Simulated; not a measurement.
# Offsets and T(E) for LiH/LiF, part 2 of 3

Is the second crystal in LiH/LiF a barrier for electrons, for holes, or both? The lead is LiH rock salt(001) and the layer set into it LiF rock salt(001), on a common net of side 2.878 Å (+1.5 % and +0.0 % against typed lattice constants near PBE's). Layer spacings come from each crystal relaxed along the normal on that net, and the joins take the mean spacing. The first steps treat the bulk crystals alone. r2SCAN has lattice constants of its own, so the true strain differs.

r2SCAN DFT, plane waves, PAW files (the session's first sound run).

So far, slowest decay in the lead, at its filling level (Å⁻¹): step 6 (T(E) of the stack, stack LiH 9 / LiF 2, barrier thickness …) 0.192.

The structure was built from a prototype and need not be the compound's stable phase.

## 7. Transmission through the layer, stack LiH 9 / LiF 4, barrier thickness 7.89 Å

System of this step: LiH (9) / LiF (4). The cell holds 26 atoms: 9 H, 13 Li and 4 F. Its edges and angles: a = 2.878 Å, b = 2.878 Å, c = 25.894 Å, α = 86.8°, β = 86.8°, γ = 90.0°. Regions: 0: LiH, 18 atoms (9 H and 9 Li); 1: LiF, 8 atoms (4 F and 4 Li). The structure's axis is c.

A thicker layer on the same net, with the same lead.

input.yaml reads:

```yaml
crystal:
  lattice:
    - [2.878, 0.0, 0.0]
    - [0.0, 2.878, 0.0]
    - [1.439, 1.439, 25.8139207025]
  atoms:
    - { symbol: H, position: [0.0, 0.0, 0.0] }
    - { symbol: Li, position: [0.5, 0.5, 0.0] }
    - { symbol: H, position: [0.4613993182, 0.4613993182, 0.0772013636] }
    - { symbol: Li, position: [-0.0386006818, -0.0386006818, 0.0772013636] }
    - { symbol: H, position: [-0.0772013636, -0.0772013636, 0.1544027273] }
    - { symbol: Li, position: [0.4227986364, 0.4227986364, 0.1544027273] }
    - { symbol: H, position: [0.3841979546, 0.3841979546, 0.2316040909] }
    - { symbol: Li, position: [-0.1158020454, -0.1158020454, 0.2316040909] }
[... 14 atom lines left out ...]
    - { symbol: F, position: [0.0765230398, 0.0765230398, 0.8469539204] }
    - { symbol: Li, position: [-0.4234769602, -0.4234769602, 0.8469539204] }
    - { symbol: F, position: [-0.4616254261, -0.4616254261, 0.9232508523] }
    - { symbol: Li, position: [0.0383745739, 0.0383745739, 0.9232508523] }
kpoints:
  mp_grid: { grid: [8, 8, 1] }
scf:
  occupations: { method: fixed }
  max_iter: 120
hamiltonian:
  xc: r2scan
output:
  eigenvalues: true
  transmission:
    leads: [[8, 10]]
    kpoints: [[0.0, 0.0], [0.5, 0.5]]
    e_range: [-1.5, 5.4]
    de: 0.09
  write_potential: true
  write_density: true
  volumetric_format: npy
  elf: true
```

Launch:

```sh
> dft run input.yaml --threads 4 --pin off --max-ram 10240MiB --backend cpu --events-out ev --progress --plain --runs-dir out
```

Wall time 13 s (4 threads of Intel Xeon Platinum 8259CL at 2.50GHz (Skylake/Cascade Lake), shared host); peak memory 1.3 GiB.

This step gave:

```
free energy       : -6071.3400 eV
Fermi energy      : 1.481 eV
gap on the k-mesh : 3.724 eV
```

One spin. Transmission, mean over the listed wavevectors against energy, zero at the highest filled level on the SCF mesh:

```
energy (eV)  transmission, mean over the listed wavevectors
      -1.50                                          2.5e-6
      -1.23                                          1.5e-6
      -1.05                                          1.1e-6
      -0.78                                          7.1e-7
      -0.60                                          5.3e-7
      -0.33                                          3.3e-7
      -0.06                                          4.3e-7
       0.03                                          1.0e-7
       0.12                                          4.2e-8
       0.39                                               0
       0.66                                               0
       0.84                                               0
       1.11                                               0
       1.29                                               0
       1.56                                               0
       1.83                                               0
       2.01                                               0
       2.28                                               0
       2.55                                               0
       2.73                                               0
       3.00                                               0
       3.18                                               0
       3.45                                               0
       3.72                                          2.9e-9
       3.90                                          7.3e-9
       4.17                                          4.5e-5
       4.44                                          1.2e-4
       4.62                                          1.9e-4
       4.89                                          3.8e-4
       5.07                                          6.1e-4
       5.34                                         0.00127
```

Electrostatic potential energy in the ca plane at fractional y = 0.038, with atoms of H and F and Li within 0.2 Å of it. With pseudopotentials it is smooth inside the atoms' cores, unlike the true potential.

Ten even steps from '0' (-15 eV) to '9' (5 eV), each cell a mean:
```
27971004895189830069998999756899999999899998
99985227998799851269998998745899999998889999
99998889999999986789999999867899999998889999
99999999999999999999998999989999889999999999
99999999999999999999988899999998767899999987
99998889999999999999988899999998636899899972
69985247999999987899998999999998757899999971
06971004897699852479999999888999888999999985
```
Columns run along c (16.0 Å, from fractional 0.00 to 0.62 of the cell; values clipped at the 3rd and 97th percentile), rows up along a (2.9 Å). Atoms in or near the plane, at fractional coordinates: H at (0.00, 0.00).

Valence density in the ca plane at fractional y = 0.038, with atoms of H and F and Li within 0.2 Å of it. It is the smooth field of the valence electrons, not physical close to the nuclei.

Values in units of 1e0 e/Å³, 5 rows by 16 columns, each cell a mean:
```
0.1 0.1 0.1 0.1 0.1 0.1 0.1 0.1 0.2 0.4 0.1 0.1 0.7 1.5 0.4 0.7
0.1 0.1 0.1 0.1 0.1 0.1 0.1 0.1 0.1 0.1 0.1 0.1 0.1 0.1 0.1 0.1
0.1 0.1 0.1 0.1 0.1 0.1 0.1 0.1 0.2 0.3 0.1 0.1 0.1 0.1 0.1 0.1
0.1 0.2 0.1 0.1 0.2 0.3 0.2 0.6 1.2 2.5 0.4 0.7 1.1 1.7 0.2 0.2
0.1 0.1 0.1 0.1 0.1 0.2 0.1 0.4 1.3 3.1 0.8 2.1 3.0 5.8 1.5 2.9
```
Columns run along c (16.0 Å, from fractional 0.35 to 0.96 of the cell), rows up along a (2.9 Å). Atoms in or near the plane, at fractional coordinates: F at (0.85, 0.08), Li at (0.92, 0.04).

ELF in the ca plane at fractional y = 0.038, with atoms of H and F and Li within 0.2 Å of it. It is the smooth field of the valence electrons, not physical close to the nuclei.

Ten even steps from '0' (0.23 × 1e-1) to '9' (9.97 × 1e-1), each cell a mean:
```
99813971399998116402899961000015886301232111
99600210389997103202899961000016998400000035
65200000158873000001589840000015887300000036
11001221012221124321133311344311333113442113
32001221000000146641000002788620000038997200
97300000024431135531000003799730000059999401
99710210279984000111243211578620000049999402
99813970399997101001699830112111221026897200
```
Columns run along c (16.0 Å, from fractional 0.00 to 0.62 of the cell), rows up along a (2.9 Å). Atoms in or near the plane, at fractional coordinates: H at (0.00, 0.00).

At the listed wavevectors the lead's channels close after +0.12 eV and open again at +3.63 eV (grid energies). At +3.83 eV, 0.2 eV over the upper of these grid energies, the mean transmission is 5.7e-9, and at -0.08 eV it is 4.7e-7. In the worse lead the potential repeats within 1.2 meV, which the program lets pass.

## 8. Transmission through the layer, stack LiH 9 / LiF 6, barrier thickness 11.83 Å

System of this step: LiH (9) / LiF (6). The cell holds 30 atoms: 9 H, 15 Li and 6 F. Its edges and angles: a = 2.878 Å, b = 2.878 Å, c = 29.822 Å, α = 87.2°, β = 87.2°, γ = 90.0°. Regions: 0: LiH, 18 atoms (9 H and 9 Li); 1: LiF, 12 atoms (6 F and 6 Li). The structure's axis is c.

input.yaml reads:

```yaml
crystal:
  lattice:
    - [2.878, 0.0, 0.0]
    - [0.0, 2.878, 0.0]
    - [1.439, 1.439, 29.7529665989]
  atoms:
    - { symbol: H, position: [0.0, 0.0, 0.0] }
    - { symbol: Li, position: [0.5, 0.5, 0.0] }
    - { symbol: H, position: [0.4665097282, 0.4665097282, 0.0669805437] }
    - { symbol: Li, position: [-0.0334902718, -0.0334902718, 0.0669805437] }
    - { symbol: H, position: [-0.0669805437, -0.0669805437, 0.1339610874] }
    - { symbol: Li, position: [0.4330194563, 0.4330194563, 0.1339610874] }
    - { symbol: H, position: [0.3995291845, 0.3995291845, 0.200941631] }
    - { symbol: Li, position: [-0.1004708155, -0.1004708155, 0.200941631] }
[... 18 atom lines left out ...]
    - { symbol: F, position: [0.0663920243, 0.0663920243, 0.8672159514] }
    - { symbol: Li, position: [-0.4336079757, -0.4336079757, 0.8672159514] }
    - { symbol: F, position: [-0.4667059013, -0.4667059013, 0.9334118026] }
    - { symbol: Li, position: [0.0332940987, 0.0332940987, 0.9334118026] }
kpoints:
  mp_grid: { grid: [8, 8, 1] }
scf:
  occupations: { method: fixed }
  max_iter: 120
hamiltonian:
  xc: r2scan
output:
  eigenvalues: true
  transmission:
    leads: [[8, 10]]
    kpoints: [[0.0, 0.0], [0.5, 0.5]]
    e_range: [-1.5, 5.4]
    de: 0.09
  write_potential: true
  write_density: true
  volumetric_format: npy
```

The job ended after 18 s (4 threads; peak memory 1.6 GiB).

At the listed wavevectors the lead's channels close after +0.12 eV and open again at +3.63 eV (grid energies). At +3.83 eV, 0.2 eV over the upper of these grid energies, the mean transmission is 3.6e-13, and at -0.08 eV it is 1.2e-10. In the worse lead the potential repeats within 1.2 meV, which the program lets pass.

## 9. T(E) of the stack, stack LiH 9 / LiF 8, barrier thickness 15.77 Å

System of this step: LiH (9) / LiF (8). The cell holds 34 atoms: 9 H, 17 Li and 8 F. Cell: a = 2.878 Å, b = 2.878 Å, c = 33.753 Å, α = 87.6°, β = 87.6°, γ = 90.0°. Regions: 0: LiH, 18 atoms (9 H and 9 Li); 1: LiF, 16 atoms (8 F and 8 Li). The structure's axis is c.

input.yaml reads:

```yaml
crystal:
  lattice:
    - [2.878, 0.0, 0.0]
    - [0.0, 2.878, 0.0]
    - [1.439, 1.439, 33.6920124953]
  atoms:
    - { symbol: H, position: [0.0, 0.0, 0.0] }
    - { symbol: Li, position: [0.5, 0.5, 0.0] }
    - { symbol: H, position: [0.4704251879, 0.4704251879, 0.0591496242] }
    - { symbol: Li, position: [-0.0295748121, -0.0295748121, 0.0591496242] }
    - { symbol: H, position: [-0.0591496242, -0.0591496242, 0.1182992485] }
    - { symbol: Li, position: [0.4408503758, 0.4408503758, 0.1182992485] }
    - { symbol: H, position: [0.4112755636, 0.4112755636, 0.1774488727] }
    - { symbol: Li, position: [-0.0887244364, -0.0887244364, 0.1774488727] }
[... 22 atom lines left out ...]
    - { symbol: F, position: [0.0586299106, 0.0586299106, 0.8827401788] }
    - { symbol: Li, position: [-0.4413700894, -0.4413700894, 0.8827401788] }
    - { symbol: F, position: [-0.4705984258, -0.4705984258, 0.9411968515] }
    - { symbol: Li, position: [0.0294015742, 0.0294015742, 0.9411968515] }
kpoints:
  mp_grid: { grid: [8, 8, 1] }
scf:
  occupations: { method: fixed }
  max_iter: 120
hamiltonian:
  xc: r2scan
output:
  eigenvalues: true
  dos: { projected: true, e_range: [-5, 7], de: 0.05 }
  transmission:
    leads: [[8, 10]]
    kpoints: [[0.0, 0.0], [0.5, 0.5]]
    e_range: [-1.5, 5.4]
    de: 0.09
  write_potential: true
  write_density: true
  volumetric_format: npy
checkpoint:
  write: b8.run
  compress: false
  write_wavefunctions: false
```

It took 25 s on 4 threads; peak memory 1.8 GiB.

At the listed wavevectors the lead's channels close after +0.12 eV and open again at +3.63 eV (grid energies). At +3.83 eV, 0.2 eV over the upper of these grid energies, the mean transmission is 2.2e-17, and at -0.08 eV it is 3.6e-14. In the worse lead the potential repeats within 1.2 meV, which the program lets pass.

## 10. Side by side

Times are for 4 threads of Intel Xeon Platinum 8259CL at 2.50GHz (Skylake/Cascade Lake), shared host. Results by setting:

```
no.  barrier thickness (Å)  potential step in the lower lead (meV)   time  memory (GiB)
  1                   3.95                                     1.2  9.5 s           1.0
  2                   7.89                                     1.2   13 s           1.3
  3                  11.83                                     1.2   18 s           1.6
  4                  15.77                                     1.2   25 s           1.8
```

The runs together. The transmission, mean over the listed wavevectors by energy, zero at the highest filled level on the SCF mesh:

```
energy (eV)     3.95    7.89    11.83    15.77
     -1.500  0.00446  2.5e-6  8.3e-10  2.2e-13
     -0.960  0.00288  9.5e-7  1.6e-10  2.0e-14
     -0.510  0.00180  4.5e-7  6.3e-11  7.2e-15
      0.030   4.4e-4  1.0e-7  1.6e-11  2.7e-15
      0.480        0       0        0        0
      1.020        0       0        0        0
      1.470        0       0        0        0
      2.010        0       0        0        0
      2.460        0       0        0        0
      3.000        0       0        0        0
      3.540        0       0        0        0
      3.990  0.00276  1.2e-5   5.8e-8  2.7e-10
      4.530   0.0160  1.5e-4   1.4e-6   1.3e-8
      4.980   0.0261  4.8e-4   8.9e-6   1.6e-7
```

## 11. Aligning the bands

This step: Band offsets by the line-up of averaged potentials, r2SCAN DFT, plane waves, PAW files.

The middles of both crystals in the thickest stack are taken as bulk-like. The averaged potential there ties each bulk run's band edges to one scale.

align.yaml reads:

```yaml
offset:
  left: { bulk: { run: LiH.run }, window: [6.471, 10.457], period: 1.9929 }
  right: { bulk: { run: LiF.run }, window: [23.346, 27.285], period: 1.9695 }
  interface: { run: b8.run, axis: 3 }
```

Launch:

```sh
> dft align-bands align.yaml -- --threads 4 --pin off
```

It took 0.1 s on 4 threads.

Numbers from this step:

* valence-band offset: -4.073 eV
* conduction-band offset: 2.525 eV
* line-up of the mean potentials: -2.603 eV
* climb of the potential across the left window: 5.73e-4 eV
* climb of the potential across the right window: 3.25e-5 eV

The valence offset is -4.07 eV. Inside the windows the averaged potential varies by 9.0e-4 eV at most, within the program's limit of 0.03 eV. By hand: the valence edge lies +0.136 eV from the mean potential in the first crystal and -1.335 eV in the second, and the means differ by -2.603 eV across the join, so the offset is (-1.335) − (+0.136) + (-2.603) = -4.073 eV.

## 12. The alignment as a diagram

This step: Band alignment, r2SCAN DFT, plane waves, PAW files.

No new run: the edges on one scale.

The band alignment (eV, zero at the valence edge of the left side):

```
              conduction bottom  valence top
LiH (r2SCAN)               3.44         0.00
LiF (r2SCAN)               5.97        -4.07
```

## 13. Relaxing the interfaces

This step: r2SCAN DFT, plane waves, PAW files.

The stack is relaxed at a fixed cell, since the spacings at the joins were only estimated. The total length stays as laid. The atoms in the middle of the lead are held.

input.yaml, as its differences from that of step 9:

```diff
@@ -47,16 +47,7 @@
   xc: r2scan
+relax:
+  f_tol: 0.03
+  max_steps: 40
+  constraints: [{ sites: [2, 3, 4, 5, 6, 7, 8, 9, 10, 11, 12, 13, 14, 15] }]
 output:
-  eigenvalues: true
-  dos: { projected: true, e_range: [-5, 7], de: 0.05 }
-  transmission:
-    leads: [[8, 10]]
-    kpoints: [[0.0, 0.0], [0.5, 0.5]]
-    e_range: [-1.5, 5.4]
-    de: 0.09
-  write_potential: true
-  write_density: true
-  volumetric_format: npy
-checkpoint:
-  write: b8.run
-  compress: false
-  write_wavefunctions: false
+  forces: true
```

Launch:

```sh
> dft run input.yaml --threads 4 --pin off --max-ram 10240MiB --backend cpu --events-out ev --progress --plain --runs-dir out
```

It took 40 s on 4 threads; peak memory 1.8 GiB; 2.6 min of CPU time.

Relaxation path:

```
step  energy less that of the first step (eV)  largest force component (eV/Å)
   1                                   0.0000                          0.0779
   2                                   0.0004                          0.0862
   3                                  -0.0014                          0.0133
```

Relaxation step 2 was tried and not accepted.

The atoms that moved most (Å):

```
atom     dx     dy      dz  length
 H17  0.000  0.000  -0.017   0.017
  H1  0.000  0.000   0.017   0.017
```

This step gave:

```yaml
free_energy: -10144.6463 eV
fermi_energy: 2.186 eV
```

The largest force component on a free atom ends at 0.013 eV/Å.

## 14. T(E) with relaxed joins, stack LiH 9 / LiF 8, barrier thickness 15.77 Å

This step: r2SCAN DFT, plane waves, PAW files; ballistic transmission by layer matching, the first crystal as both leads.

T(E) again on the relaxed positions.

input.yaml reads:

```yaml
crystal:
  lattice:
    - [2.878, 0.0, 0.0]
    - [0.0, 2.878, 0.0]
    - [1.439, 1.439, 33.6920124953]
  atoms:
    - { symbol: H, position: [-0.0002446857, -0.0002446857, 0.0004904365] }
    - { symbol: Li, position: [0.4999281474, 0.4999281474, 0.0001446534] }
    - { symbol: H, position: [0.4704251879, 0.4704251879, 0.0591496242] }
    - { symbol: Li, position: [-0.0295748121, -0.0295748121, 0.0591496242] }
    - { symbol: H, position: [-0.0591496243, -0.0591496243, 0.1182992485] }
    - { symbol: Li, position: [0.4408503757, 0.4408503757, 0.1182992485] }
    - { symbol: H, position: [0.4112755636, 0.4112755636, 0.1774488727] }
    - { symbol: Li, position: [-0.0887244364, -0.0887244364, 0.1774488727] }
[... 22 atom lines left out ...]
    - { symbol: F, position: [0.0586635943, 0.0586635943, 0.8826728001] }
    - { symbol: Li, position: [-0.4413393432, -0.4413393432, 0.8826786956] }
    - { symbol: F, position: [-0.4705792055, -0.4705792055, 0.9411616533] }
    - { symbol: Li, position: [0.0294747395, 0.0294747395, 0.9410528954] }
kpoints:
  mp_grid: { grid: [8, 8, 1] }
scf:
  occupations: { method: fixed }
  max_iter: 120
hamiltonian:
  xc: r2scan
output:
  eigenvalues: true
  dos: null
  transmission:
    leads: [[8, 10]]
    kpoints: [[0.0, 0.0], [0.5, 0.5]]
    e_range: [-1.5, 5.4]
    de: 0.09
  write_potential: true
  write_density: true
  volumetric_format: npy
checkpoint:
  write: relaxed.run
  compress: false
  write_wavefunctions: false
```

It took 25 s on 4 threads; peak memory 1.9 GiB; 97 s of CPU time.

Numbers from this step:

```
potential step in the lower lead : 1 meV
```

One spin. Table of transmission, mean over the listed wavevectors by energy, zero at the highest filled level on the SCF mesh:

```
energy (eV)  transmission, mean over the listed wavevectors
      -1.50                                         1.2e-13
      -1.23                                         3.5e-14
      -1.05                                         1.8e-14
      -0.78                                         9.2e-15
      -0.60                                         7.1e-15
      -0.33                                         5.7e-15
      -0.06                                         1.9e-14
       0.03                                         3.1e-15
       0.12                                         1.5e-15
       0.39                                               0
       0.66                                               0
       0.84                                               0
       1.11                                               0
       1.29                                               0
       1.56                                               0
       1.83                                               0
       2.01                                               0
       2.28                                               0
       2.55                                               0
       2.73                                               0
       3.00                                               0
       3.18                                               0
       3.45                                               0
       3.72                                         1.3e-17
       3.90                                         2.5e-17
       4.17                                          2.6e-9
       4.44                                          1.4e-8
       4.62                                          3.9e-8
       4.89                                          1.9e-7
       5.07                                          5.6e-7
       5.34                                          3.4e-6
```

At the listed wavevectors the lead's channels close after +0.12 eV and open again at +3.63 eV (grid energies). At +3.83 eV, 0.2 eV over the upper of these grid energies, the mean transmission is 2.2e-17, and at -0.08 eV it is 2.2e-14. In the worse lead the potential repeats within 1 meV, which the program lets pass.

(Part 2 of 3 ends here.)

[Logs are printed without paths, hosts, clocks, repeated set-up lines and the standing remarks that a program may print on its own settings, such as how far it seeks lower states.]

[Hosts, paths, dates, database ids (printed as entryN), source tags and the programs' standing remarks are cut or masked in the printed files.]
